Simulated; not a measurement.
# 1T-MnBr2 bilayer (AA) in a perpendicular field

What dipole does a perpendicular field induce in the 1T-MnBr2 bilayer (AA), and does the gap follow? A positive field points along +c.

Main program and level: unnamed code; plane-wave DFT, PBE-D3(BJ), built-in PAW.

Report form: the programs' logs are mostly left out.

## 1. Starting point

The cell holds 6 atoms: 4 Br and 2 Mn. Cell: a = 3.534 Å, b = 3.534 Å, c = 49.553 Å, α = 90.0°, β = 90.0°, γ = 120.0°. Regions: layer 1: 1T-MnBr2, 3 atoms (2 Br and 1 Mn); layer 2: 1T-MnBr2, 3 atoms (2 Br and 1 Mn). Vacuum lies along c.

## 2. Relaxing the slab

The starting cell is a guess, so the in-plane lattice and the atoms are relaxed first, with the slab cut off from its images along the normal.

input.yaml reads:

```yaml
crystal:
  lattice:
    - [3.534353, 0.0, 0.0]
    - [-1.7671765, 3.0608394839, 0.0]
    - [0.0, 0.0, 49.5534374226]
  atoms:
    - { symbol: Br, position: [0.6666666667, 0.3333333333, 0.4066317303] }
    - { symbol: Mn, position: [0.0, 0.0, 0.4371716773], spin: 4.0 }
    - { symbol: Br, position: [0.3333333333, 0.6666666667, 0.4677116244] }
    - { symbol: Br, position: [0.6666666667, 0.3333333333, 0.5322883756] }
    - { symbol: Mn, position: [0.0, 0.0, 0.5628283227], spin: -4.0 }
    - { symbol: Br, position: [0.3333333333, 0.6666666667, 0.5933682697] }
  periodic: [true, true, false]
magnetization:
  spin_polarized: true
kpoints:
  mp_grid: { grid: [12, 12, 1] }
hamiltonian:
  xc: pbe
  dispersion: d3bj
scf:
  occupations: { method: fermi_dirac, width: 0.05 }
  convergence: { dr2_threshold: 1.0e-09 }
relax:
  f_tol: 0.004
  max_steps: 90
  cell: {}
output:
  write_potential: true
  write_density: true
  volumetric_format: npy
```

Command:

```console
> dft run input.yaml --threads 4 --pin off --max-ram 12288MiB --backend cpu --events-out ev --progress --plain --runs-dir out
```

Elapsed: 4.4 min, on 4 threads of Arm Neoverse V1, shared host; peak memory 1.5 GiB.

Relaxation path:

```
step  energy less that of the first step (eV)  largest force component (eV/Å)  volume (Å³)
   1                                   0.0000                          1.0944       536.07
   2                                  -1.0148                          0.0966       589.48
   3                                  -1.0606                          0.2010       626.72
   4                                  -1.0786                          0.0267       623.08
   5                                  -1.0793                          0.0169       625.58
   6                                  -1.0794                          0.0028       625.32
  7*                                  -1.0846                          0.0028       625.32
   8                                  -1.0846                          0.0021       626.15
  9*                                  -1.0846                          0.0021       626.15
```

Relaxation steps marked * repeat the geometry before them on a plane-wave basis chosen anew for their cell, so energy and pressure can jump there.

The run keeps the 6 symmetry operations that it works with, so distortions that break them were not tested.

```
cell as run  before  after  change
      a (Å)   3.534  3.820  +8.1 %
      b (Å)   3.534  3.820  +8.1 %
```

The relaxed structure:

```xyz
6
Lattice="3.8198 0.0000 0.0000 -1.9099 3.3080 0.0000 0.0000 0.0000 49.5534" Properties=species:S:1:pos:R:3
Br    1.9099    1.1027   20.1414
Mn    0.0000    0.0000   21.6660
Br    0.0000    2.2053   23.1844
Br    1.9099    1.1027   26.3691
Mn    0.0000    0.0000   27.8874
Br    0.0000    2.2053   29.4121
```

This step gave:

```
site moments : 0.1115, 4.408, 0.1099, -0.1099, -4.408, -0.1115 μB
```

Site moment by atom:

```
atom  site moment (μB)
 Br1              0.11
 Mn2              4.41
 Br3              0.11
 Br4             -0.11
 Mn5             -4.41
 Br6             -0.11
```

The lattice constant a goes from 3.534 to 3.820 Å.

## 3. Atoms held, field 0

A sawtooth potential applies the field, turning back in the middle of the vacuum. With the dipole correction the typed value is the field outside the slab. The induced dipole is small, so the SCF threshold is tight.

The cell differs from the one that the last finished run ended in (c 49.553 → 27.271 Å).

input.yaml reads:

```yaml
crystal:
  lattice:
    - [3.8197651982, 0.0, 0.0]
    - [-1.9098825991, 3.3080136982, 0.0]
    - [0.0, 0.0, 27.270666473]
  atoms:
    - { symbol: Br, position: [0.6666666667, 0.3333333333, 0.3300249376], spin: 0.11 }
    - { symbol: Mn, position: [0.0, 0.0, 0.3859313136], spin: 4.41 }
    - { symbol: Br, position: [0.3333333333, 0.6666666667, 0.44160976], spin: 0.11 }
    - { symbol: Br, position: [0.6666666667, 0.3333333333, 0.5583902305], spin: -0.11 }
    - { symbol: Mn, position: [0.0, 0.0, 0.6140686839], spin: -4.41 }
    - { symbol: Br, position: [0.3333333333, 0.6666666667, 0.6699750624], spin: -0.11 }
magnetization:
  spin_polarized: true
kpoints:
  mp_grid: { grid: [18, 18, 1] }
  band_path:
    path: [[0, 0, 0], [0.5, 0, 0], [0.33333333, 0.33333333, 0], [0, 0, 0]]
    npoints: 16
hamiltonian:
  xc: pbe
  dispersion: d3bj
scf:
  occupations: { method: fermi_dirac, width: 0.05 }
  convergence: { dr2_threshold: 1.0e-10 }
efield:
  axis: 3
  dipole_correction: true
  ramp_position: 0.97
  ramp_width: 0.06
  amplitude: 0
output:
  dos: { projected: true, e_range: [-6, 5] }
  bader: true
  write_potential: true
  write_density: true
  volumetric_format: npy
  elf: true
```

It took 71 s on 4 threads; peak memory 1.4 GiB.

This step gave:

* dipole along the normal: 5.88e-8 e·Å
* gap along the path: 1.458 eV
* ionisation energy, upper face: 5.894 eV
* electron affinity, upper face: 4.436 eV
* gap, the smaller of path and mesh: 1.458 eV

Running mean over a fixed 2.7 Å (it still follows the layers) of the planar mean; the ramp of the sawtooth is left out. The electron's electrostatic potential energy less the Fermi level by z:

z (Å), electron's electrostatic potential energy less the Fermi level (eV) and a bar from the least value:
```
      3.5       5.17 ##############################
      4.0       5.17 ##############################
      4.5       5.17 ##############################
      5.0       5.17 ##############################
      5.5       5.16 ##############################
      6.0       5.14 ##############################
      6.5       5.04 ##############################
      7.0       4.50 ############################
      7.5       2.58 #######################
      8.0      -0.02 #################
      8.5      -1.92 ############
      9.0      -3.84 #######
      9.5      -5.88 #
     10.0      -6.38 
     10.5      -6.03 #
     11.0      -6.36 
     11.5      -6.06 #
     12.0      -4.10 ######
     12.5      -2.17 ###########
     13.0      -0.58 ###############
     13.5       0.79 ###################
     14.0       0.32 #################
     14.5      -1.37 #############
     15.0      -2.97 #########
     15.5      -5.08 ####
     16.0      -6.45 
     16.5      -6.14 #
     17.0      -6.13 #
     17.5      -6.42 
     18.0      -5.01 ####
     18.5      -2.88 #########
     19.0      -1.16 ##############
     19.5       1.15 ####################
     20.0       3.64 ##########################
     20.5       4.85 #############################
     21.0       5.11 ##############################
     21.5       5.16 ##############################
     22.0       5.17 ##############################
     22.5       5.17 ##############################
     23.0       5.17 ##############################
     23.5       5.17 ##############################
     24.0       5.17 ##############################
```

The density of states has structure finer than the step of the table below, so its rows give means over 0.2 eV, whole bins alone (the curve runs from -6 to 2.71 eV). Peaks (eV: height): total -5.01: 26.2, -4.32: 24.1, -3.63: 21.7, -2.88: 19.8, -2.80: 17.0, 1.61: 24.2, 2.05: 16.1; up = down -5.01: 13.1, -4.32: 12.1, -3.63: 10.8, -2.88: 9.88, -2.80: 8.50, 1.61: 12.1, 2.05: 8.05.

Density of states against energy, zero at the Fermi level of the run, which the smearing sets inside the gap; means over each step; values in states/eV a cell:

```
energy (eV)   total  up = down
       -5.8    1.65      0.826
       -5.6    2.78       1.39
       -5.4    5.19       2.59
       -5.2    3.29       1.64
       -5.0    11.2       5.62
       -4.8    5.15       2.58
       -4.6    7.69       3.84
       -4.4    8.12       4.06
       -4.2    10.4       5.19
       -4.0    4.34       2.17
       -3.8    5.43       2.71
       -3.6    10.7       5.33
       -3.4    9.80       4.90
       -3.2    12.6       6.29
       -3.0    11.1       5.57
       -2.8    15.1       7.53
       -2.6    9.50       4.75
       -2.4    9.29       4.65
       -2.2    7.74       3.87
       -2.0  3.8e-5     1.9e-5
       -1.8       0          0
       -1.6       0          0
       -1.4   0.127     0.0633
       -1.2    7.47       3.73
       -1.0    9.42       4.71
       -0.8    2.99       1.49
       -0.6       0          0
       -0.4       0          0
       -0.2       0          0
        0.0       0          0
        0.2       0          0
        0.4       0          0
        0.6       0          0
        0.8    2.26       1.13
        1.0    4.65       2.32
        1.2    5.27       2.64
        1.4    6.28       3.14
        1.6    11.6       5.82
        1.8   0.825      0.413
        2.0    10.3       5.14
        2.2    7.68       3.84
        2.4   0.136     0.0682
        2.6  0.0958     0.0479
```

Projected DOS per atom over height of the atomic layer and energy from the Fermi level. Layers: Br Mn Br Br Mn Br from below.

Ten even steps from '_' (0.00 states/eV) to '@' (3.59 states/eV), each cell a mean:
```
____________
__@@____@@__
__**____**__
__@@____@@__
__++____++__
____________
____________
____________
____________
--++----++--
____________
____________
::--::::--::
--%%----%%--
++**++++**++
++::++++::++
--..----..--
==++====++==
--..----..--
--..====..--
::..::::..::
____________
```
Columns: height of the atomic layer (Å) from 9 to 18.3 (not evenly spaced); rows upwards: energy from the Fermi level (eV) from -5.96 to 2.68.

Projected DOS per atom, spin up over height of the atomic layer and energy from the Fermi level. Layers: Br Mn Br Br Mn Br from below.

Ten even steps from '_' (0.00 states/eV) to '@' (3.58 states/eV), each cell a mean:
```
____________
________@@__
________**__
________@@__
________++__
____________
____________
____________
____________
--++--______
____________
____________
..--..______
..%%..::__::
..==..==..==
..::..--__--
........__..
--++--____..
....__::__::
::..::::__..
......______
____________
```
Columns: height of the atomic layer (Å) from 9 to 18.3 (not evenly spaced); rows upwards: energy from the Fermi level (eV) from -5.96 to 2.68.

Projected DOS per atom, spin down over height of the atomic layer and energy from the Fermi level. Layers: Br Mn Br Br Mn Br from below.

Ten even steps from '_' (0.00 states/eV) to '@' (3.58 states/eV), each cell a mean:
```
____________
__@@________
__**________
__@@________
__++________
____________
____________
____________
____________
______--++--
____________
____________
______..--..
::__::..%%..
==..==..==..
--__--..::..
..__........
..____--++--
::__::__....
..__::::..::
______......
____________
```
Columns: height of the atomic layer (Å) from 9 to 18.3 (not evenly spaced); rows upwards: energy from the Fermi level (eV) from -5.96 to 2.68.

Deep bands are left out, so band numbers here count from the lowest band kept and differ from the log's. Electronic bands along the path, in eV, zero at the Fermi level of the run, which the smearing sets inside the gap; # counts the bands kept:

```
  point  up #16  up #17  up #18  up #19  down #16  down #17  down #18  down #19
      Γ   -0.72   -0.72    1.08    1.08     -0.72     -0.72      1.08      1.08
halfway   -1.31   -0.87    0.92    1.42     -1.31     -0.87      0.92      1.42
      M   -0.97   -0.86    0.73    1.55     -0.97     -0.86      0.73      1.55
halfway   -1.14   -1.02    1.05    1.54     -1.14     -1.02      1.05      1.54
      K   -1.19   -1.17    1.33    1.50     -1.19     -1.17      1.33      1.50
halfway   -1.17   -1.13    1.18    1.24     -1.17     -1.13      1.18      1.24
      Γ   -0.72   -0.72    1.08    1.08     -0.72     -0.72      1.08      1.08
```

Spin density in the ca plane at fractional y = 0.000, with atoms of Mn within 0.2 Å of it.

Ten even steps from '0' (-7.4 e/Å³) to '9' (7.6 e/Å³), each cell a mean:
```
44444444444444444444445687554444444444443124
44444444444444444444445555544444444444444444
44444444444444444444444454444444444444444444
44444444444444444444444444444444444444444444
44444444444444444444444444444444444444444444
44444444444444444444444444444444444444444444
44444444444444444444444444444444444444444444
44444444444444444444444555444444444444444444
44444444444444444444445565544444444444444334
44444444444444444444445697554444444444442014
```
Columns run along c (16.0 Å, from fractional 0.06 to 0.65 of the cell), rows up along a (3.8 Å). Atoms in or near the plane, at fractional coordinates: Mn at (0.39, 0.00), Mn at (0.61, 0.00).

Electrostatic potential energy in the ca plane at fractional y = 0.000, with atoms of Mn within 0.2 Å of it. With pseudopotentials it is smooth inside the atoms' cores, unlike the true potential.

Ten even steps from '0' (-44 eV) to '9' (5 eV), each cell a mean:
```
99999999999999999999984000379999999999840003
99999999999999999999987413689999999999874236
99999999999999999999998877899999999999988778
99999999999999999999889999998999999998899999
99999999999999999998889999988899999988899999
99999999999999999998889999988899999988899999
99999999999999999999999888899999999999998888
99999999999999999999998656789999999999986567
99999999999999999999986100489999999999861004
99999999999999999999984000279999999999830002
```
Columns run along c (16.0 Å, from fractional 0.06 to 0.65 of the cell; values clipped at the 3rd and 97th percentile), rows up along a (3.8 Å). Atoms in or near the plane, at fractional coordinates: Mn at (0.39, 0.00), Mn at (0.61, 0.00).

ELF in the ca plane at fractional y = 0.000, with atoms of Mn within 0.2 Å of it. It is the smooth field of the valence electrons, not physical close to the nuclei.

Ten even steps from '0' (0.00) to '9' (0.88), each cell a mean:
```
00000000000000000000013798411000000000137984
00000000000000000011211354212210000112113542
00000000000000001245642111245542001456421112
00000000000000013578875211478874003688752114
00000000000000014688986312588985003789863125
00000000000000013688886212578884003788862125
00000000000000002467764111367763002577631113
00000000000000000123321122123321000234212221
00000000000000000000112576311100000001125763
00000000000000000000013798410000000000138984
```
Columns run along c (16.0 Å, from fractional 0.06 to 0.65 of the cell), rows up along a (3.8 Å). Atoms in or near the plane, at fractional coordinates: Mn at (0.39, 0.00), Mn at (0.61, 0.00).

The gap is 1.46 eV, with the valence edge 5.89 eV and the conduction edge 4.44 eV under the upper vacuum level.

## 4. Atoms held, field 0.05 V/Å

Edit input.yaml of step 3 so:

```diff
@@ -30,6 +30,4 @@
   ramp_width: 0.06
-  amplitude: 0
+  amplitude: 0.05
 output:
-  dos: { projected: true, e_range: [-6, 5] }
-  bader: true
   write_potential: true
@@ -37,2 +35 @@
   volumetric_format: npy
-  elf: true
```

Wall time 70 s (4 threads); peak memory 1.4 GiB.

The dipole is 0.0322 e·Å, and the gap 1.377 eV.

## 5. Atoms held, field -0.05 V/Å

Edit input.yaml of step 4 so:

```diff
@@ -30,3 +30,3 @@
   ramp_width: 0.06
-  amplitude: 0.05
+  amplitude: -0.05
 output:
```

It took 68 s on 4 threads; peak memory 1.4 GiB.

The dipole is -0.0322 e·Å, and the gap 1.377 eV.

## 6. Single point, field 0.1 V/Å

Edit input.yaml of step 5 so:

```diff
@@ -28,5 +28,5 @@
   dipole_correction: true
-  ramp_position: 0.97
-  ramp_width: 0.06
-  amplitude: -0.05
+  ramp_position: 0.9597
+  ramp_width: 0.0807
+  amplitude: 0.1
 output:
```

Run time: 69 s. Hardware: 4 threads; peak memory 1.4 GiB; 4.4 min of CPU time.

The dipole is 0.0644 e·Å, and the gap 1.296 eV.

## 7. Single point, field 0.2 V/Å

Edit input.yaml of step 6 so:

```diff
@@ -30,3 +30,3 @@
   ramp_width: 0.0807
-  amplitude: 0.1
+  amplitude: 0.2
 output:
```

Wall time 70 s (4 threads); peak memory 1.4 GiB; 4.5 min of CPU time.

The dipole is 0.129 e·Å, and the gap 1.134 eV.

## 8. Atoms held, field 0.3 V/Å

Edit input.yaml of step 7 so:

```diff
@@ -28,6 +28,8 @@
   dipole_correction: true
-  ramp_position: 0.9597
-  ramp_width: 0.0807
-  amplitude: 0.2
+  ramp_position: 0.957
+  ramp_width: 0.0859
+  amplitude: 0.3
 output:
+  dos: { projected: true, e_range: [-6, 5] }
+  bader: true
   write_potential: true
@@ -35 +37,2 @@
   volumetric_format: npy
+  elf: true
```

Elapsed: 83 s, on 4 threads; peak memory 1.4 GiB.

The dipole is 0.193 e·Å, and the gap 0.973 eV.

(Continued in part 2 of 2.)

[Logs are printed without paths, hosts, clocks, repeated set-up lines and the standing remarks that a program may print on its own settings, such as how far it seeks lower states.]

[Hosts, paths, dates, database ids (printed as entryN), source tags and the programs' standing remarks are cut or masked in the printed files.]

[Maps of the electrostatic potential energy from the program leave out the sawtooth potential of an applied field or a dipole correction, so their vacuum need not be flat; planar profiles and work functions include it.]
